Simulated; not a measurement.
Two G0W0 runs on PtSSe/PtSSe (1T bilayer).

The cell holds 6 atoms: 2 Pt, 2 S and 2 Se. Its edges and angles: a = 3.588 Å, b = 3.588 Å, c = 40.100 Å, α = 90.0°, β = 90.0°, γ = 120.0°. Regions: layer 1 (PtSSe), 3 atoms (1 Pt, 1 S and 1 Se); layer 2 (PtSSe), 3 atoms (1 Pt, 1 S and 1 Se). Vacuum lies along c.

```xyz
6
Lattice="3.5877 0.0000 0.0000 -1.7938 3.1070 0.0000 0.0000 0.0000 40.1000" Properties=species:S:1:pos:R:3
Pt    0.0000    0.0000   17.1709
S     0.0000    2.0714   18.3692
Se    1.7938    1.0357   15.8306
Pt    1.7938    1.0357   23.0665
S     0.0000    0.0000   24.2694
Se    0.0000    2.0714   21.7289
```

The structure was relaxed with PBEsol-D3(BJ). The runs that relaxed it are not among those shown. Spin-orbit coupling is left out unless a run names it.

The first (start PBEsol, 6×6×1 mesh, 659 empty bands, screening to 75 eV, PAW set soft_1 files; 8 threads of Arm Neoverse V1, shared host) gave, on its mesh: starting gap 0.99 eV, G0W0 gap 1.71 eV, mean of 1 + 4πα/V (set by the cell height) 4.21, 12 min.

The second gave: starting gap 0.99 eV, G0W0 gap 1.64 eV, mean of 1 + 4πα/V (set by the cell height) 4.31, 1.7 min.

Question: What was changed in the input? Choose among start, files, mesh, bands and cutoff, frequency model or another key.

Changed: empty bands from 659 to 266 and screening cutoff (eV) from 75.0 to 41. The starting gap stayed, which rules out the functional and points to the GW step. Other changes could give like numbers; this is the one that was made.

Limits: not at the basis limit; coarse mesh for a sheet; no spin polarisation; d states lean on the start; no spin-orbit coupling.

[Paths, hosts, dates, memory and timing lines, banners, echoed tables and standing remarks are left out of the program output.]

[Logs are printed without paths, hosts, clocks, repeated set-up lines and the standing remarks that a program may print on its own settings, such as how far it seeks lower states.]

[Runs of the session that timed out or met a known fault of the program may be left out.]

[Cells called generated may have been cut or substituted from an entry of the Crystallography Open Database or the Materials Project.]

[Hosts, paths, dates, database ids (printed as entryN), source tags and the programs' standing remarks are cut or masked in the printed files.]
